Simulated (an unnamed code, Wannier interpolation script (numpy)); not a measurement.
# Spin Hall response of 1T MoTe2 monolayer

Wanted: a Wannier model of 1T MoTe2 monolayer with spin–orbit coupling and its spin Hall conductivity.

Program: the unnamed code. Level of theory: PBE, plane waves, spinors with spin–orbit coupling; Wannier interpolation. Results are calculated unless marked as measured.

## Step 1: Set-up

The cell holds 3 atoms: 1 Mo and 2 Te. Its edges and angles: a = 4.006 Å, b = 4.006 Å, c = 16.370 Å, α = 90.0°, β = 90.0°, γ = 120.0°. own sheet built from covalent radii, 13 A of vacuum; start for a relaxation. Vacuum lies along c.

 

## Step 2: Coarse relaxation

The built sheet is only a guess, so atoms and in-plane cell are relaxed first, cheaply: no spin–orbit coupling and a coarse mesh. The height of the cell is held.

Input file input.yaml:

```yaml
crystal:
  lattice:
    - [4.00624, 0.0, 0.0]
    - [-2.00312, 3.469506, 0.0]
    - [0.0, 0.0, 16.37]
  atoms:
    - { symbol: Mo, position: [0.0, 0.0, 0.5] }
    - { symbol: Te, position: [0.33333333, 0.66666667, 0.60292391] }
    - { symbol: Te, position: [0.66666667, 0.33333333, 0.39707609] }
kpoints:
  mp_grid: { grid: [5, 5, 1] }
scf:
  occupations: { method: fermi_dirac, width: 0.05 }
  max_iter: 100
hamiltonian:
  xc: pbe
relax:
  adjacent_minimum: "off"
  f_tol: 0.05
  max_steps: 40
  cell: { fix: [c, alpha, beta] }
```

On the command line:

```sh
> dft run input.yaml --threads 4 --pin off --max-ram 10240MiB --backend cpu --events-out ev --progress --plain --runs-dir out
```

Numbers of over 12 decimals in the logs are rounded to 6 here.

Log:

```text
Engine: dft, aarch64-unknown-linux-gnu
Pseudopotentials: kind: paw
Pseudopotential: Mo, paw, valence charge 14, recommended cutoff 420 eV (normal), Mo.paw
Pseudopotential: Te, paw, valence charge 16, recommended cutoff 420 eV (normal), Te.paw
Functional definition: PBE
  parameter kappa = 0.804
  parameter beta = 0.066725
  exchange = pbe_x(kappa = kappa, mu = beta*pi^2/3)
[...]
F+E_penalty+E_count = -18916.23617551 eV   max|allowed force component| = 4.935e-3 eV/Å   (the final SCF, on the basis selected at the relaxed cell)
  cell:  # Å, volume = 175.4942 Å³
    - [3.518372, 0, 0]
    - [-1.759186, 3.047000, 0]
    - [0, 0, 16.37]
  atoms:
    - { symbol: Mo, position: [0, 0, 0.500000] }
    - { symbol: Te, position: [0.333333, 0.666667, 0.612905] }
    - { symbol: Te, position: [0.666667, 0.333333, 0.387095] }
[key lines of the parts left out:]
SCF converged after 7 iterations
Free energy (F): -18916.236176 eV
Fermi energy:    3.011264 eV
P = ⅓ Tr σ = 0.0033 GPa (0.033 kbar)
```

Wall time 3.4 s (4 threads of Arm Neoverse V2, shared host); peak memory 0.45 GiB; 11 s of CPU time.

Relaxation path:

| step | energy less that of the first step (eV) | largest force component (eV/Å) | pressure (GPa) | volume (Å³) |
| --- | --- | --- | --- | --- |
| 1 | 0.0000 | 0.6203 | -3.36 | 227.54 |
| 2 | -0.3998 | 0.8588 | -0.16 | 205.90 |
| 3 | -0.7390 | 0.0268 | -0.88 | 185.30 |
| 4 | -0.7466 | 0.0182 | 0.93 | 167.43 |
| 5 | -0.7804 | 0.0160 | -0.05 | 175.68 |
| 6 | -0.7805 | 0.0042 | 0.01 | 175.49 |
| 7* | -0.7781 | 0.0049 | 0.00 | 175.49 |

Relaxation steps marked * repeat the geometry before them on a plane-wave basis chosen anew for their cell, so energy and pressure can jump there.

Forces are held to the 12 operations that the run works with; a distortion that breaks them can't arise in this run.

| cell as run | before | after | change |
| --- | --- | --- | --- |
| a (Å) | 4.006 | 3.518 | -12.2 % |
| b (Å) | 4.006 | 3.518 | -12.2 % |

The atoms that moved most (Å, along periodic axes as changes of fractional coordinates times the final cell, across vacuum about the mean position):

| atom | dx | dy | dz | length |
| --- | --- | --- | --- | --- |
| Te2 | 0.000 | 0.000 | 0.163 | 0.163 |
| Te3 | 0.000 | 0.000 | -0.163 | 0.163 |

Final coordinates:

```cif
data_structure
_symmetry_space_group_name_H-M 'P 1'
_symmetry_Int_Tables_number 1
_cell_length_a 3.5184
_cell_length_b 3.5184
_cell_length_c 16.3700
_cell_angle_alpha 90.000
_cell_angle_beta 90.000
_cell_angle_gamma 120.000
_cell_volume 175.49
loop_
_atom_site_label
_atom_site_type_symbol
_atom_site_fract_x
_atom_site_fract_y
_atom_site_fract_z
_atom_site_occupancy
Mo1 Mo 0.00000 0.00000 0.50000 1
Te2 Te 0.33333 0.66667 0.61291 1
Te3 Te 0.66667 0.33333 0.38709 1
```

## Step 3: Relaxation

A finer mesh and a tighter force limit carry the relaxation on; a new start also renews the basis for the changed cell.

Input file input.yaml:

```yaml
crystal:
  lattice:
    - [3.5183721067, 0.0, 0.0]
    - [-1.7591860533, 3.0469996243, 0.0]
    - [0.0, 0.0, 16.37]
  atoms:
    - { symbol: Mo, position: [0.0, 0.0, 0.5] }
    - { symbol: Te, position: [0.3333333333, 0.6666666667, 0.6129052858] }
    - { symbol: Te, position: [0.6666666667, 0.3333333333, 0.3870947142] }
kpoints:
  mp_grid: { grid: [8, 8, 1] }
scf:
  occupations: { method: fermi_dirac, width: 0.05 }
  max_iter: 100
hamiltonian:
  xc: pbe
relax:
  adjacent_minimum: "off"
  f_tol: 0.01
  max_steps: 60
  cell: { fix: [c, alpha, beta] }
```

Log:

```text
[...]
Crystal: 3 atoms, lattice volume = 175.494 Å³
Basis set: ecut = 420 eV, 3421 PW (Γ), exchange–correlation on 48×48×240 points (8 copies of the dense FFT grid, shifted against one another)
Bands: 28, of which v1, the nominal top of the filled ones, is band 23 counted from 1 (22 counted from 0)
Symmetry: 12 space group operations
[...]
k-points: 10 of 64
[...]
-0.000000       0.000000      -0.009665
  P = ⅓ Tr σ = -0.0175 GPa (-0.175 kbar)
--- Relaxed structure (3 steps of the walk, 2 accepted, 1 SCFs on fresh bases) ---
[...]
cell:  # Å, volume = 174.0557 Å³
    - [3.503922, -2.874884441204821e-11, 0]
    - [-1.751961, 3.034485, 0]
    - [0, 0, 16.37]
  atoms:
    - { symbol: Mo, position: [0, 0, 0.500000] }
    - { symbol: Te, position: [0.333333, 0.666667, 0.613844] }
    - { symbol: Te, position: [0.666667, 0.333333, 0.386156] }
[key lines of the parts left out:]
SCF converged after 4 iterations
Free energy (F): -18916.210388 eV
Fermi energy:    3.186658 eV
```

Elapsed: 2.3 s, on 4 threads; peak memory 0.43 GiB.

The steps of the relaxation:

| step | energy less that of the first step (eV) | largest force component (eV/Å) | pressure (GPa) | volume (Å³) |
| --- | --- | --- | --- | --- |
| 1 | 0.0000 | 0.0904 | 0.06 | 175.49 |
| 2 | 0.0014 | 0.1874 | -0.37 | 173.49 |
| 3 | -0.0018 | 0.0028 | -0.02 | 174.06 |
| 4* | -0.0017 | 0.0028 | -0.02 | 174.06 |

Relaxation steps marked * repeat the geometry before them on a plane-wave basis chosen anew for their cell, so energy and pressure can jump there. Relaxation step 2 was tried and not accepted.

Forces are held to the 12 operations that the run works with; a distortion that breaks them can't arise in this run.

| cell as run | before | after | change |
| --- | --- | --- | --- |
| a (Å) | 3.518 | 3.504 | -0.4 % |
| b (Å) | 3.518 | 3.504 | -0.4 % |

The atoms that moved most (Å, along periodic axes as changes of fractional coordinates times the final cell, across vacuum about the mean position):

| atom | dx | dy | dz | length |
| --- | --- | --- | --- | --- |
| Te2 | 0.000 | 0.000 | 0.015 | 0.015 |
| Te3 | 0.000 | 0.000 | -0.015 | 0.015 |

The relaxed structure:

```xyz
3
Lattice="3.5039 0.0000 0.0000 -1.7520 3.0345 0.0000 0.0000 0.0000 16.3700" Properties=species:S:1:pos:R:3
Mo    0.0000    0.0000    8.1850
Te    0.0000    2.0230   10.0486
Te    1.7520    1.0115    6.3214
```

## Step 4: Self-consistent run

A spin Hall current needs spin–orbit coupling here, so the states are spinors from the start. The run fixes the density and the energy scale for the windows of the Wannier step. A path through the zone is solved too, as a test for the model.

Input file input.yaml:

```yaml
crystal:
  lattice:
    - [3.5039219175, 0.0, 0.0]
    - [-1.7519609587, 3.0344853935, 0.0]
    - [0.0, 0.0, 16.37]
  atoms:
    - { symbol: Mo, position: [0.0, 0.0, 0.5] }
    - { symbol: Te, position: [0.3333333333, 0.6666666667, 0.6138436512] }
    - { symbol: Te, position: [0.6666666667, 0.3333333333, 0.3861563488] }
kpoints:
  mp_grid: { grid: [7, 7, 1] }
  band_path:
    path:
      - [0.0, 0.0, 0.0]
      - [0.5, 0.0, 0.0]
      - [0.3333333333, 0.3333333333, 0.0]
      - [0.0, 0.0, 0.0]
    npoints: 15
scf:
  occupations: { method: fermi_dirac, width: 0.05 }
  n_extra_bands: 12
  max_iter: 120
hamiltonian:
  xc: pbe
magnetization:
  noncollinear: true
  spin_orbit: true
output:
  write_bands: true
  eigenvalues: true
checkpoint:
  write: ck
```

Log:

```text
[...]
non-collinear run that drives no moment, with spin-orbit: no starting moment large enough to seed its density (crystal.atoms[].spin), no starting occupations that ask for one, no magnetisation constraint and no magnetic field, so the semilocal B_xc is pinned to zero
Crystal: 3 atoms, lattice volume = 174.056 Å³
Basis set: ecut = 420 eV, 3373 PW (Γ)
Bands: 58, of which v1, the nominal top of the filled ones, is band 46 counted from 1 (45 counted from 0)
Symmetry: 12 space group operations + 12 with time reversal
[...]
k-points: 8 of 49
Projection manifold: j_resolved (fully-relativistic pseudo-atomic orbitals)
[...]
SCF iter   1: F=—  HF=-18923.466752 eV  |F-HF|=—  |Δ(HF+E_count)|=         —  Δρ=3.22e-2  dr2=2.53e0  dr2_m=0.00e0 (ungated)  ethr=3.10e-3  |M|=0.00e0 ∫|m|=0.00e0 μB  |m|>n=0.0e0 m-floor=0.0e0 τ_xc=0.0e0  β_m=1.00  ⟨swp⟩=10.9  Hψ=1307  notcnv=0  defer=2
[...]
spin=Noncollinear: LDOS preconditioning applied to the charge; magnetization (m_x, m_y, m_z) channels mix plain (no charge-response kernel on spin).
SCF iter   2: F=—  HF=-18923.265234 eV  |F-HF|=—  |Δ(HF+E_count)|=   2.02e-1  Δρ=2.88e-2  dr2=2.17e0  dr2_m=0.00e0 (ungated)  ethr=3.10e-3  |M|=0.00e0 ∫|m|=0.00e0 μB  |m|>n=0.0e0 m-floor=0.0e0 τ_xc=0.0e0  β_m=0.79  ⟨swp⟩=3.0  Hψ=519  notcnv=0  defer=30
[...]
SCF iter   8: F=-18922.805024 eV  HF=-18922.805024 eV  |F-HF|=2.11e-8  |Δ(HF+E_count)|=   3.43e-7  Δρ=3.78e-6  dr2=1.96e-8  dr2_m=0.00e0 (ungated)  ethr=2.17e-10  |M|=0.00e0 ∫|m|=0.00e0 μB  |m|>n=0.0e0 m-floor=0.0e0 τ_xc=0.0e0  ⟨swp⟩=13.4  Hψ=883  notcnv=0
SCF 1 converged in 8 iterations: F = -18922.805024 eV  dr2 = 1.96e-8
[...]
NSCF: frozen V_eff on 46 k-points
SCF converged after 8 iterations
Magnetization: |M| = 0.0000 μB,  M = (+0.0000, +0.0000, +0.0000) μB
Absolute magnetization: 0.0000 μB (∫|m|)
  site 0: m = (+0.0000, +0.0000, +0.0000) μB, |m| = 0.0000 μB  (R = 1.13 Å)
  site 1: m = (+0.0000, +0.0000, +0.0000) μB, |m| = 0.0000 μB  (R = 1.13 Å)
  site 2: m = (+0.0000, +0.0000, +0.0000) μB, |m| = 0.0000 μB  (R = 1.13 Å)
Free energy (F): -18922.805024 eV
[...]
Internal energy: -18922.793435 eV  (E = F + TS)
E sigma→0 (E₀):  -18922.799229 eV
Entropy (-TS):   -0.011589 eV (-3.863 meV/atom)
Fermi energy:    3.259922 eV
[...]
--- Band table (eV; the first three rows and the last of 8) ---
  k-point 0: bands = [... 42 lower, 2.4657, 2.4657, 2.4731, 2.4731, 4.2216, 4.2216, 5.0244, 5.0244, ... 8 higher]
  k-point 1: bands = [... 42 lower, 2.0917, 2.0917, 2.2038, 2.2038, 3.8106, 3.8106, 4.6658, 4.6658, ... 8 higher]
  k-point 2: bands = [... 42 lower, 1.6755, 1.6755, 2.2030, 2.2030, 3.6167, 3.6167, 4.2702, 4.2702, ... 8 higher]
  k-point 7: bands = [... 42 lower, 0.2852, 0.2852, 3.1676, 3.1676, 3.3851, 3.3851, 4.0942, 4.0942, ... 8 higher]
```

It took 17 s on 4 threads; peak memory 1 GiB; 64 s of CPU time.

Numbers from this step:

```
Fermi energy : 3.260 eV
```

The run, held to time reversal, converged; its Fermi energy lies at 3.26 eV on this program's zero.

## Step 5: Topological invariants

The run restarts from the converged density, follows the filled states over planes of the zone, and reads parities where the symmetry of the state allows it.

input.yaml, the sections that differ from step 4:

```yaml
kpoints:
  mp_grid: { grid: [7, 7, 1] }
checkpoint:
  read: ck
output:
  topological_invariants: true
# crystal, scf, hamiltonian, magnetization: as in step 4
```

Log:

```text
[...]
Crystal: 3 atoms, lattice volume = 174.056 Å³
Basis set: ecut = 420 eV, 3373 PW (Γ)
Bands: 58, of which v1, the nominal top of the filled ones, is band 46 counted from 1 (45 counted from 0)
Symmetry: 12 space group operations + 12 with time reversal
[...]
k-points: 8 of 49
[...]
--- Topological invariants of the lowest 46 bands, as many as the electrons (of this functional, at the state reached) ---
  two sampled axes: the sheet's index is ν = 0
  bands 46 and 47 are separated throughout the plane, as estimated from the states at the SCF's k-points
  smallest direct gap kept (no minimum is searched for): 0.1330 eV, known to 5.3e-4 eV, at k = (0.2411, 0.5179, 0.0000) in reciprocal vectors
  plane       ν
  k3 = 0      0
[key lines of the parts left out:]
Converged-ψ floor refinement (derivative, response, wavefunction or occupation consumer): ⟨swp⟩=7.0  Hψ=1912  notcnv=0
SCF converged after 3 iterations
Magnetization: |M| = 0.0000 μB,  M = (+0.0000, +0.0000, +0.0000) μB
Free energy (F): -18922.805024 eV
Fermi energy:    3.259959 eV
```

Run time: 23 s. Hardware: 4 threads; peak memory 1.2 GiB; 86 s of CPU time.

Planes of the zone:

| normal | place | result |
| --- | --- | --- |
| b3 | centre | ν = 0 |

Odd-parity filled bands at the time-reversal-invariant points:

| k | odd bands |
| --- | --- |
| (0.0, 0.0, 0.0) | 20 |
| (0.0, 0.5, 0.0) | 24 |
| (0.5, 0.0, 0.0) | 24 |
| (0.5, 0.5, 0.0) | 24 |

The Z₂ index is 0: no edge states are protected by time reversal. But these bands overlap the next ones in energy by 0.06 eV, so the system conducts: the index belongs to the lowest 46 bands, and no quantised response follows.

## Step 6: Overlaps and projections

Hall sums need up to millions of k-points, far too many to solve directly. Wannier functions carry the Hamiltonian from a coarse mesh to any point. States in the frozen window are kept exactly on the mesh, and the wide outer window gives the s and p orbitals states to project on.

Trial orbitals: Mo 5s, Mo 4d, Te 5s and Te 5p (28 spinor functions). The windows are counted from the Fermi energy of the run before: outer to 10.4 eV above it, frozen to 3.0 eV.

Edit input.yaml of step 5 so:

```diff
@@ -23,2 +23,10 @@
 output:
-  topological_invariants: true
+  wannier:
+    kmesh: [5, 5, 1]
+    projections:
+      - { species: Mo, l: s, shell: 5 }
+      - { species: Mo, l: d, shell: 4 }
+      - { species: Te, l: s, shell: 5 }
+      - { species: Te, l: p, shell: 5 }
+    seedname: w
+    disentanglement: { window: [-10.17, 13.65], frozen_window: [-10.17, 6.26] }
```

Log:

```text
[...]
Crystal: 3 atoms, lattice volume = 174.056 Å³
Basis set: ecut = 420 eV, 3373 PW (Γ)
Bands: 58, of which v1, the nominal top of the filled ones, is band 46 counted from 1 (45 counted from 0)
Symmetry: 12 space group operations + 12 with time reversal
[...]
k-points: 8 of 49
Projection manifold: j_resolved (fully-relativistic pseudo-atomic orbitals)
[...]
SCF iter   3: F=-18922.805024 eV  HF=-18922.805024 eV  |F-HF|=4.15e-9  |Δ(HF+E_count)|=   2.75e-9  Δρ=1.26e-6  dr2=5.31e-9  dr2_m=0.00e0 (ungated)  ethr=5.53e-11  |M|=0.00e0 ∫|m|=0.00e0 μB  |m|>n=0.0e0 m-floor=0.0e0 τ_xc=0.0e0  ⟨swp⟩=1.0  Hψ=641  notcnv=0
SCF 1 converged in 3 iterations: F = -18922.805024 eV  dr2 = 5.31e-9
[...]
WARN: eigensolver did not converge (k=2): 2 band(s) unlocked after 20 sweeps at ethr=2.34e-12 eV (storage-precision floor; scheduled 1.00e-12 eV) (lowest unlocked band 56, counted from 0; max residual 3.71e-5 eV among the unlocked bands, 3.71e-5 eV over every band; other slots of this pass that fall short are told together in one closing line; warning suppressed until the next SCF loop or pass starts)
WARN: eigensolver did not converge in 2 slots of this pass, the one above among them; of largest residual over every band (k=4): 4 band(s) unlocked (lowest unlocked band 54, counted from 0; max residual 5.95e-4 eV among the unlocked bands, 5.95e-4 eV over every band); of lowest unlocked band (k=4): band 54
the Wannier pass solved 7 of the 25 points of its mesh, and has the states at the others by symmetry: states obtained by the crystal's operations at points that were solved too leave a residual of 9.03e-13 eV (read by the count's bands and the next), within 1.11e-5 eV
[...]
SCF converged after 3 iterations
Magnetization: |M| = 0.0000 μB,  M = (+0.0000, +0.0000, +0.0000) μB
Absolute magnetization: 0.0000 μB (∫|m|)
  site 0: m = (+0.0000, +0.0000, +0.0000) μB, |m| = 0.0000 μB  (R = 1.13 Å)
  site 1: m = (+0.0000, +0.0000, +0.0000) μB, |m| = 0.0000 μB  (R = 1.13 Å)
  site 2: m = (+0.0000, +0.0000, +0.0000) μB, |m| = 0.0000 μB  (R = 1.13 Å)
Free energy (F): -18922.805024 eV
[...]
Internal energy: -18922.793435 eV  (E = F + TS)
E sigma→0 (E₀):  -18922.799229 eV
Entropy (-TS):   -0.011589 eV (-3.863 meV/atom)
Fermi energy:    3.259959 eV
[...]
--- Band table (eV; the first three rows and the last of 8) ---
  k-point 0: bands = [... 42 lower, 2.4658, 2.4658, 2.4731, 2.4731, 4.2216, 4.2216, 5.0244, 5.0244, ... 8 higher]
  k-point 1: bands = [... 42 lower, 2.0917, 2.0917, 2.2039, 2.2039, 3.8106, 3.8106, 4.6658, 4.6658, ... 8 higher]
  k-point 2: bands = [... 42 lower, 1.6755, 1.6755, 2.2030, 2.2030, 3.6168, 3.6168, 4.2703, 4.2703, ... 8 higher]
  k-point 7: bands = [... 42 lower, 0.2852, 0.2852, 3.1677, 3.1677, 3.3851, 3.3851, 4.0942, 4.0942, ... 8 higher]
```

Run time: 14 s. Hardware: 4 threads; peak memory 0.9 GiB; 53 s of CPU time.

The run warns that some states missed the solver's threshold; the test on the path below shows whether that reached the model.

The run wrote the overlaps, projections and energies for the next step.

(Continued in part 2 of 2.)

[Logs and program files are shortened in this print: banners, set-up blocks, solver, clock and traceback lines can be left out without a mark of their own.]

[Logs are printed without paths, hosts, clocks, repeated set-up lines and the standing remarks that a program may print on its own settings, such as how far it seeks lower states.]

[Hosts, paths, dates, database ids (printed as entryN), source tags and the programs' standing remarks are cut or masked in the printed files.]

[Where a cell is said to come from a database of computed structures, the database is the Materials Project.]

[Lattice constants of own cells that a recipe calls measured were typed without a cited source.]
